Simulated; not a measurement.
# Calculated records

**Convergence of a linear-scaling basis for graphene/h-BP/graphene sandwich (62 atoms)**

The cell holds 62 atoms: 48 C, 7 B and 7 P. Its edges and angles: a = 8.507 Å, b = 8.507 Å, c = 20.910 Å, α = 90.0°, β = 90.0°, γ = 120.0°. It derives from C and BP. 12 cells of graphene (a = 2.46 A, strained -0.17 %) and 7 cells of h-BP (a = 3.21 A, +0.17 %) on one hexagonal cell, twist 10.89 deg; facing atoms 3.49, 3.42 A apart; 14 A of vacuum; displaced by a Gaussian of 0.01 A. Regions: layer 1, 24 atoms (24 C); layer 2, 14 atoms (7 B and 7 P); layer 3, 24 atoms (24 C). Vacuum lies along c.

* method: Kohn-Sham DFT, PBE+D4, PAW (set soft_2), plane waves (and 2 further levels or steps)
* program: unnamed code
* settings of one run: cutoff 420 eV, 2×2×1 k-mesh, Fermi-Dirac occupations, smearing width 0.025 eV
* cost: 10 runs, 32 min in all on 4 threads of Arm Neoverse V2, shared host (the runs of this entry)
* notes: The program’s warnings: xc potential rough in thin density. The geometry was built by rule, was displaced at random and isn’t relaxed at this level: its force components are 0.47 eV/Å r.m.s. Beside vacuum, support functions can miss their usual error bounds without a warning.
* free energy per atom: -297.3389 eV/atom
* r.m.s. force component: 0.4728 eV/Å
* potential in mid-vacuum, over the Fermi level: 4.258 eV
* wall time of the 10 DFT runs: 32 min

Against plane waves at 420 eV, the forces differ by 0.41 meV/Å (0.086 %) with support functions medium. At 62 atoms the fastest of the runs at a preset level, support functions low, takes roughly 2.5 times the time of plane waves (whose run also made extra analyses, so the like-for-like ratio is larger), in 15 SCF cycles against 15.

[Hosts, paths, dates, database ids (printed as entryN), source tags and the programs' standing remarks are cut or masked in the printed files.]
